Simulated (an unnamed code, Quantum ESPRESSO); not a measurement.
# Work function of Al(111), 5 layers, one monolayer of Pt on top sites, part 3 of 7

Aim: the work function of each face of Al(111), 5 layers, one monolayer of Pt on top sites, and how it moves with functional, pseudopotentials and boundary condition.

Quantum ESPRESSO 7.5; plane-wave DFT, PBE, GBRV ultrasoft pseudopotentials; geometry and cross-check by the unnamed code with PAW datasets.

So far. Step 4 (Electrostatic potential): The vacuum is flat to 0.2 meV/Å, so its level is well defined. Inside the slab the curve depends on the local part of the pseudopotentials; only the vacuum level has a meaning of its own. Step 5 (Planar and running averages): Where the running mean is not flat inside, average.x's window, rounded to the grid, doesn't match the spacings there.

### 6. Density by pp.x

The density shows how far the electrons spill into the vacuum.

Input file rho.in:

```
&inputpp
  prefix = 'scf'
  outdir = './out'
  filplot = 'rho.dat'
  plot_num = 0
/
```

Command:

```
> OMP_NUM_THREADS=1 mpirun -n 4 pp.x -in rho.in > rho.out
```

What it wrote:

```text
[banner, memory and clock lines left out]
Program POST-PROC v.7.5 starts

          URL

     ./out/scf.save/

     IMPORTANT: XC functional enforced from input :
     Exchange-correlation= PBE
                           (   1   4   3   4   0   0   0)
     Any further DFT definition will be discarded
     Please, verify this is what you really want

     negative rho (up, down):  1.719E-01 0.000E+00

     Adding external electric field

     Computed dipole along edir(3) :
        Dipole               -0.0699 Ry au,         -0.1778 Debye
        Dipole field         -0.0006 Ry au,

        Potential amp.        0.0665 Ry
        Total length         51.4364 bohr

     Calling punch_plot, plot_num =   0
     Writing data to file  rho.dat
     Message from routine chdens:
     namelist plot not found or invalid, exiting
```

Numbers from this step:

* electrons by integration: 31.00 e

Mean over planes. Valence density, planar mean against z:

z (Å), valence density, planar mean (e/Å³) and a bar:
```
        4       0.00 
        5       0.00 
        6       0.01 
        7       0.06 #
        8       0.17 ###
        9       0.18 ###
       10       0.18 ###
       11       0.17 ###
       12       0.18 ###
       13       0.20 ####
       14       0.18 ###
       15       0.18 ###
       16       0.18 ###
       17       0.19 ####
       18       0.15 ###
       19       0.32 ######
       20       1.58 ##############################
       21       0.19 ####
       22       0.01 
       23       0.00 
       24       0.00
```

Valence density in the ca plane at fractional y = 0.000, with atoms of Al and Pt within 0.2 Å of it. It is the smooth field of the valence electrons, not physical close to the nuclei.

Values in units of 1e0 e/Å³, 5 rows by 16 columns, each cell a mean:
```
0.2 0.2 0.2 0.1 0.2 0.2 0.2 0.2 1.7 5.1 0.7 0.0 0.0 0.0 0.0 0.0
0.2 0.2 0.2 0.2 0.2 0.2 0.2 0.2 0.4 1.1 0.2 0.0 0.0 0.0 0.0 0.0
0.2 0.2 0.2 0.2 0.2 0.2 0.2 0.2 0.2 0.4 0.1 0.0 0.0 0.0 0.0 0.0
0.2 0.2 0.2 0.2 0.2 0.2 0.2 0.2 0.7 2.4 0.3 0.0 0.0 0.0 0.0 0.0
0.2 0.2 0.2 0.1 0.2 0.2 0.2 0.3 2.2 3.6 0.9 0.0 0.0 0.0 0.0 0.0
```
Columns run along c (16.0 Å, from fractional 0.38 to 0.94 of the cell), rows up along a (2.9 Å). Atoms in or near the plane, at fractional coordinates: Al at (0.62, 0.00), Pt at (0.70, 0.00).

The density integrates to 31.000 electrons, as the 31 of the input ask.

### 7. Projections on atomic orbitals

projwfc.x splits the states by atom and orbital; the spilling says how much the atomic basis misses.

Input file pdos.in:

```
&projwfc
  prefix = 'scf'
  outdir = './out'
  filpdos = 'pdos'
  Emin = -5.435
  Emax = 6.565
  DeltaE = 0.1
  ngauss = 0
  degauss = 0.01
/
```

Command:

```
> OMP_NUM_THREADS=1 mpirun -n 4 projwfc.x -in pdos.in > pdos.out
```

What it wrote:

```text
[banner, memory and clock lines left out]
Program PROJWFC v.7.5 starts

          URL

     ./out/scf.save/

     IMPORTANT: XC functional enforced from input :
     Exchange-correlation= PBE
                           (   1   4   3   4   0   0   0)
     Any further DFT definition will be discarded
     Please, verify this is what you really want

     negative rho (up, down):  1.719E-01 0.000E+00

     Adding external electric field

     Computed dipole along edir(3) :
        Dipole               -0.0699 Ry au,         -0.1778 Debye
        Dipole field         -0.0006 Ry au,

        Potential amp.        0.0665 Ry
        Total length         51.4364 bohr

     Gaussian broadening (read from input): ngauss,degauss=   0    0.010000

     Calling projwave ....
     one sub-group per band group will be used

     linear algebra parallelized on   4 procs

  Problem Sizes
  natomwfc =           32
  nx       =           16
  nbnd     =           20
  nkstot   =           74
  npwx     =         1555
  nkb      =           63

     Atomic states used for projection
     (read from pseudopotential files):

     state #   1: atom   1 (Al ), wfc  1 (l=0 m= 1)
     state #   2: atom   1 (Al ), wfc  2 (l=1 m= 1)
     state #   3: atom   1 (Al ), wfc  2 (l=1 m= 2)
     state #   4: atom   1 (Al ), wfc  2 (l=1 m= 3)
     state #   5: atom   2 (Al ), wfc  1 (l=0 m= 1)
     state #   6: atom   2 (Al ), wfc  2 (l=1 m= 1)
     state #   7: atom   2 (Al ), wfc  2 (l=1 m= 2)
     state #   8: atom   2 (Al ), wfc  2 (l=1 m= 3)
     state #   9: atom   3 (Al ), wfc  1 (l=0 m= 1)
     state #  10: atom   3 (Al ), wfc  2 (l=1 m= 1)
     state #  11: atom   3 (Al ), wfc  2 (l=1 m= 2)
     state #  12: atom   3 (Al ), wfc  2 (l=1 m= 3)
     state #  13: atom   4 (Al ), wfc  1 (l=0 m= 1)
     state #  14: atom   4 (Al ), wfc  2 (l=1 m= 1)
     state #  15: atom   4 (Al ), wfc  2 (l=1 m= 2)
     state #  16: atom   4 (Al ), wfc  2 (l=1 m= 3)
     state #  17: atom   5 (Al ), wfc  1 (l=0 m= 1)
     state #  18: atom   5 (Al ), wfc  2 (l=1 m= 1)
     state #  19: atom   5 (Al ), wfc  2 (l=1 m= 2)
     state #  20: atom   5 (Al ), wfc  2 (l=1 m= 3)
     state #  21: atom   6 (Pt ), wfc  1 (l=1 m= 1)
     state #  22: atom   6 (Pt ), wfc  1 (l=1 m= 2)
     state #  23: atom   6 (Pt ), wfc  1 (l=1 m= 3)
     state #  24: atom   6 (Pt ), wfc  2 (l=2 m= 1)
     state #  25: atom   6 (Pt ), wfc  2 (l=2 m= 2)
     state #  26: atom   6 (Pt ), wfc  2 (l=2 m= 3)
     state #  27: atom   6 (Pt ), wfc  2 (l=2 m= 4)
     state #  28: atom   6 (Pt ), wfc  2 (l=2 m= 5)
     state #  29: atom   6 (Pt ), wfc  3 (l=0 m= 1)
     state #  30: atom   6 (Pt ), wfc  4 (l=1 m= 1)
     state #  31: atom   6 (Pt ), wfc  4 (l=1 m= 2)
     state #  32: atom   6 (Pt ), wfc  4 (l=1 m= 3)

[... projections of each state ...]
Lowdin Charges:

     Atom #   1: total charge =   2.9496, s =  1.0315,
     Atom #   1: total charge =   2.9496, p =  1.9181, pz=  0.5727, px=  0.6727, py=  0.6727,
     Atom #   1: total charge =   2.9496, d =  0.0000, dz2=  0.0000, dxz=  0.0000, dyz=  0.0000, dx2-y2=  0.0000, dxy=  0.0000,
     Atom #   2: total charge =   2.9515, s =  0.9365,
     Atom #   2: total charge =   2.9515, p =  2.0150, pz=  0.6796, px=  0.6677, py=  0.6677,
     Atom #   2: total charge =   2.9515, d =  0.0000, dz2=  0.0000, dxz=  0.0000, dyz=  0.0000, dx2-y2=  0.0000, dxy=  0.0000,
     Atom #   3: total charge =   2.9599, s =  0.9336,
     Atom #   3: total charge =   2.9599, p =  2.0262, pz=  0.6812, px=  0.6725, py=  0.6725,
     Atom #   3: total charge =   2.9599, d =  0.0000, dz2=  0.0000, dxz=  0.0000, dyz=  0.0000, dx2-y2=  0.0000, dxy=  0.0000,
     Atom #   4: total charge =   2.9396, s =  0.9158,
     Atom #   4: total charge =   2.9396, p =  2.0238, pz=  0.6508, px=  0.6865, py=  0.6865,
     Atom #   4: total charge =   2.9396, d =  0.0000, dz2=  0.0000, dxz=  0.0000, dyz=  0.0000, dx2-y2=  0.0000, dxy=  0.0000,
     Atom #   5: total charge =   2.6519, s =  0.8188,
     Atom #   5: total charge =   2.6519, p =  1.8332, pz=  0.6168, px=  0.6082, py=  0.6082,
     Atom #   5: total charge =   2.6519, d =  0.0000, dz2=  0.0000, dxz=  0.0000, dyz=  0.0000, dx2-y2=  0.0000, dxy=  0.0000,
     Atom #   6: total charge =  16.3049, s =  0.5500,
     Atom #   6: total charge =  16.3049, p =  6.9001, pz=  2.1939, px=  2.3531, py=  2.3531,
     Atom #   6: total charge =  16.3049, d =  8.8549, dz2=  1.6878, dxz=  1.9026, dyz=  1.9026, dx2-y2=  1.6809, dxy=  1.6809,
     Spilling Parameter:   0.0078
```

Numbers from this step:

- spilling of the projection: 0.0078

Projected DOS an atom over height of the atomic layer and energy from the Fermi level. Columns are the atomic layers from the bottom up.

Ten even steps from '0' (0.08 states/eV) to '9' (2.91 states/eV), each cell a mean:
```
111111
111111
100001
111002
111102
111104
100009
000007
110107
111009
000009
100007
100105
010005
101114
000001
000000
000000
000000
000000
000000
000000
```
Columns: height of the atomic layer (Å) from 8.3 to 20.0; rows upwards: energy from the Fermi level (eV) from -8.00 to 1.40.

The atomic orbitals miss 0.8 % of the occupied states; for empty states the projections can miss much more.

### 8. SCF with pw.x: open boundaries by the effective screening medium

Open boundaries by another road: assume_isolated = 'esm' with bc1, the slab centred on z = 0.

Input file esm.in:

```
&control
  prefix = 'esm'
  outdir = './out'
  pseudo_dir = './pseudo'
  calculation = 'scf'
  tprnfor = .true.
/
&system
  ibrav = 0
  nat = 6
  ntyp = 2
  ecutwfc = 40
  ecutrho = 200
  occupations = 'smearing'
  smearing = 'mv'
  degauss = 0.02
  assume_isolated = 'esm'
  esm_bc = 'bc1'
/
&electrons
  conv_thr = 1e-07
  mixing_beta = 0.4
  electron_maxstep = 120
  mixing_mode = 'local-TF'
/
ATOMIC_SPECIES
  Al  26.9815  al_pbe_v1.uspp.F.UPF
  Pt  195.0840  pt_pbe_v1.4.uspp.F.UPF
CELL_PARAMETERS angstrom
  2.86378246382125 0.00000000000000 0.00000000000000
  1.43189123191063 2.48010836458159 0.00000000000000
  0.00000000000000 0.00000000000000 28.35307436090000
ATOMIC_POSITIONS crystal
  Al  0.666666666667 0.666666666667 -0.205867751378
  Al  0.000000000000 0.000000000000 -0.123398084778
  Al  0.333333333333 0.333333333333 -0.040928418078
  Al  0.666666666667 0.666666666667 0.041195424513
  Al  0.000000000000 -0.000000000000 0.122240007002
  Pt  0.000000000000 -0.000000000000 0.205867751378
K_POINTS automatic
  12 12 1 0 0 0
```

Command:

```
> OMP_NUM_THREADS=1 mpirun -n 4 pw.x -nk 4 -in esm.in > esm.out
```

What it wrote:

```text
[banner, memory and clock lines left out]
Program PWSCF v.7.5 starts
[citation notice left out]

[...]
Message from routine setup:
[...]
bravais-lattice index     =            0
     lattice parameter (alat)  =       5.4118  a.u.
     unit-cell volume          =    1358.9624 (a.u.)^3
     number of atoms/cell      =            6
     number of atomic types    =            2
     number of electrons       =        31.00
     number of Kohn-Sham states=           20
     kinetic-energy cutoff     =      40.0000  Ry
     charge density cutoff     =     200.0000  Ry
     scf convergence threshold =      1.0E-07
     mixing beta               =       0.4000
     number of iterations used =            8  local-TF  mixing
     Exchange-correlation=  SLA  PW   PBX  PBC
                           (   1   4   3   4   0   0   0)

     Effective Screening Medium Method
     Boundary Conditions: Vacuum-Slab-Vacuum
     total charge in unit cell        =   0.0000
     grid points for fit at edges     =        4

[...]
PseudoPot. # 1 for Al read from file:
     ./pseudo/al_pbe_v1.uspp.F.UPF
     Pseudo is Ultrasoft + core correction, Zval =  3.0
     Generated by new atomic code, or converted to UPF format
     Using radial grid of  893 points,  3 beta functions with:
                l(1) =   0
                l(2) =   1
                l(3) =   2
     Q(r) pseudized with  8 coefficients,  rinner =    0.900   0.900   0.900
                                                       0.900   0.900

     PseudoPot. # 2 for Pt read from file:
     ./pseudo/pt_pbe_v1.4.uspp.F.UPF
     Pseudo is Ultrasoft + core correction, Zval = 16.0
     Generated by new atomic code, or converted to UPF format
     Using radial grid of  985 points,  6 beta functions with:
                l(1) =   0
                l(2) =   0
                l(3) =   1
                l(4) =   1
                l(5) =   2
                l(6) =   2
     Q(r) pseudized with  8 coefficients,  rinner =    1.300   1.300   1.300
                                                       1.300   1.300

     atomic species   valence    mass     pseudopotential
     Al                3.00    26.98150     Al( 1.00)
     Pt               16.00   195.08400     Pt( 1.00)

      6 Sym. Ops. (no inversion) found

[...]
number of k points=    19  Marzari-Vanderbilt smearing, width (Ry)=  0.0200
[...]
Dense  grid:    64777 G-vectors     FFT dimensions: (  25,  25, 243)

     Smooth grid:    46307 G-vectors     FFT dimensions: (  24,  24, 216)

     Initial potential from superposition of free atoms

     starting charge      30.4877, renormalised to      31.0000

     negative rho (up, down):  1.838E-01 0.000E+00
     Starting wfcs are   32 randomized atomic wfcs

     Self-consistent Calculation

     iteration #  1     ecut=    40.00 Ry     beta= 0.40
     Davidson diagonalization with overlap
     c_bands:  3 eigenvalues not converged
     c_bands:  1 eigenvalues not converged
     c_bands:  3 eigenvalues not converged
     ethr =  1.00E-02,  avg # of iterations = 21.1

     negative rho (up, down):  3.457E-01 0.000E+00

     total energy              =    -222.33778005 Ry
     estimated scf accuracy    <     416.08070943 Ry

     iteration #  2     ecut=    40.00 Ry     beta= 0.40
[...]
c_bands:  1 eigenvalues not converged
     c_bands:  2 eigenvalues not converged
[...]
negative rho (up, down):  3.338E-01 0.000E+00

[...]
total energy              =    -205.62296466 Ry
     estimated scf accuracy    <     191.40896647 Ry

     iteration #  3     ecut=    40.00 Ry     beta= 0.40
[...]
c_bands:  5 eigenvalues not converged
     c_bands:  5 eigenvalues not converged
     c_bands:  4 eigenvalues not converged
[...]
negative rho (up, down):  4.803E-01 0.000E+00

[...]
total energy              =    -259.55949762 Ry
     estimated scf accuracy    <     414.72837677 Ry

     iteration #  4     ecut=    40.00 Ry     beta= 0.40
[...]
negative rho (up, down):  6.273E-01 0.000E+00

[...]
total energy              =    -256.68701762 Ry
     estimated scf accuracy    <     350.36991641 Ry

     iteration #  5     ecut=    40.00 Ry     beta= 0.40
[...]
negative rho (up, down):  2.074E+00 0.000E+00

[...]
total energy              =    -253.38962551 Ry
     estimated scf accuracy    <     322.37669706 Ry

     iteration #  6     ecut=    40.00 Ry     beta= 0.40
[...]
negative rho (up, down):  2.214E+00 0.000E+00

[...]
total energy              =    -224.50712420 Ry
     estimated scf accuracy    <     385.27783277 Ry

[...]
iteration # 81     ecut=    40.00 Ry     beta= 0.40
[...]
negative rho (up, down):  1.734E-01 0.000E+00

[...]
total energy              =    -244.20134071 Ry
     estimated scf accuracy    <       0.00000098 Ry

     iteration # 82     ecut=    40.00 Ry     beta= 0.40
[...]
negative rho (up, down):  1.734E-01 0.000E+00

[...]
total energy              =    -244.20134278 Ry
     estimated scf accuracy    <       0.00000130 Ry

     iteration # 83     ecut=    40.00 Ry     beta= 0.40
[...]
negative rho (up, down):  1.734E-01 0.000E+00

[...]
total energy              =    -244.20128561 Ry
     estimated scf accuracy    <       0.00000020 Ry

     iteration # 84     ecut=    40.00 Ry     beta= 0.40
[...]
negative rho (up, down):  1.733E-01 0.000E+00

[...]
End of self-consistent calculation

          k = 0.0000 0.0000 0.0000 (  5891 PWs)   bands (ev):

   -56.7195 -56.6525 -56.6525 -15.4285 -14.8030 -13.7680 -12.4468 -11.1883
   -10.0186  -8.5655  -7.2042  -7.2042  -6.7057  -5.4965  -5.4965  -5.0761
    -3.1835  -1.3287  -0.5796   0.3241

          k = 0.0000 0.0962 0.0000 (  5911 PWs)   bands (ev):

   -56.7175 -56.6692 -56.6566 -15.2616 -14.6366 -13.6018 -12.2737 -10.9859
    -9.8509  -8.4382  -7.3126  -7.0462  -6.6287  -5.8783  -5.5371  -4.7068
    -2.9472  -1.1628  -0.4202   0.4909

[...]
the Fermi energy is    -4.5424 ev

!    total energy              =    -244.20122052 Ry
     estimated scf accuracy    <       0.00000004 Ry
     smearing contrib. (-TS)   =      -0.00010800 Ry
     internal energy E=F+TS    =    -244.20111251 Ry

     The total energy is F=E-TS. E is the sum of the following terms:
     one-electron contribution =    4071.62492181 Ry
     hartree contribution      =   -2036.20121449 Ry
     xc contribution           =     -78.17365822 Ry
     ewald contribution        =   -2201.45116161 Ry

     convergence has been achieved in  84 iterations

     negative rho (up, down):  1.733E-01 0.000E+00

     Forces acting on atoms (cartesian axes, Ry/au):

     atom    1 type  1   force =     0.00000000    0.00000000   -0.00069089
     atom    2 type  1   force =     0.00000000    0.00000000    0.00340060
     atom    3 type  1   force =     0.00000000    0.00000000   -0.00248305
     atom    4 type  1   force =     0.00000000    0.00000000   -0.00022898
     atom    5 type  1   force =     0.00000000    0.00000000   -0.00094576
     atom    6 type  2   force =     0.00000000    0.00000000    0.00076127

     Total force =     0.004442     Total SCF correction =     0.000186

[...]
```

Read from the output:

* free energy: -3322.5269 eV
* Fermi energy: -4.542 eV
* vacuum line at the lower end of the cell, over the Fermi level: 4.068 eV
* vacuum line at the upper end of the cell, over the Fermi level: 5.017 eV

The potential energy, planar mean oscillates, so the rows of the table below give means over windows of 2.33 Å about each position, cut where the curve ends. Its maxima inside the range that stand out by 2 % of the span (Å: eV): -4.7: -0.438, -2.3: -0.396, 0.0: -0.488, 2.3: -0.645, 4.7: 0.975. Its minima: -5.8: -14.1, -3.5: -14.2, -1.2: -14.2, 1.2: -14.2, 3.5: -14.3, 5.8: -23.1.

Electrostatic potential energy of an electron; zero at the Fermi level. Table of potential energy, planar mean by z; means over each step:

z (Å), potential energy, planar mean (eV) and a bar from the least value:
```
   -12.95        4.1 ############################
   -10.62        4.1 ############################
    -8.29        3.7 ###########################
    -5.96       -6.4 ########
    -3.63       -6.7 #######
    -1.30       -6.7 #######
     1.03       -6.7 #######
     3.36       -6.7 #######
     5.69      -10.3 
     8.02        4.4 #############################
    10.35        5.0 ##############################
    12.68        5.0 ##############################
```

The vacuum levels are read from the outermost 0.7 Å of the cell on either side.

The run needed 84 iterations to bring the estimated error under 1e-07 Ry; the largest force on any atom, held or free, is 0.09 eV/Å.

The upper level is 5.017 eV against 5.017 eV from the periodic run.

(Continued in part 4 of 7.)

[Logs are printed without paths, hosts, clocks, repeated set-up lines and the standing remarks that a program may print on its own settings, such as how far it seeks lower states.]

[Hosts, paths, dates, database ids (printed as entryN), source tags and the programs' standing remarks are cut or masked in the printed files.]

[Maps of the electrostatic potential energy from the unnamed code leave out the sawtooth potential of an applied field or a dipole correction, so their vacuum need not be flat; planar profiles and work functions include it.]
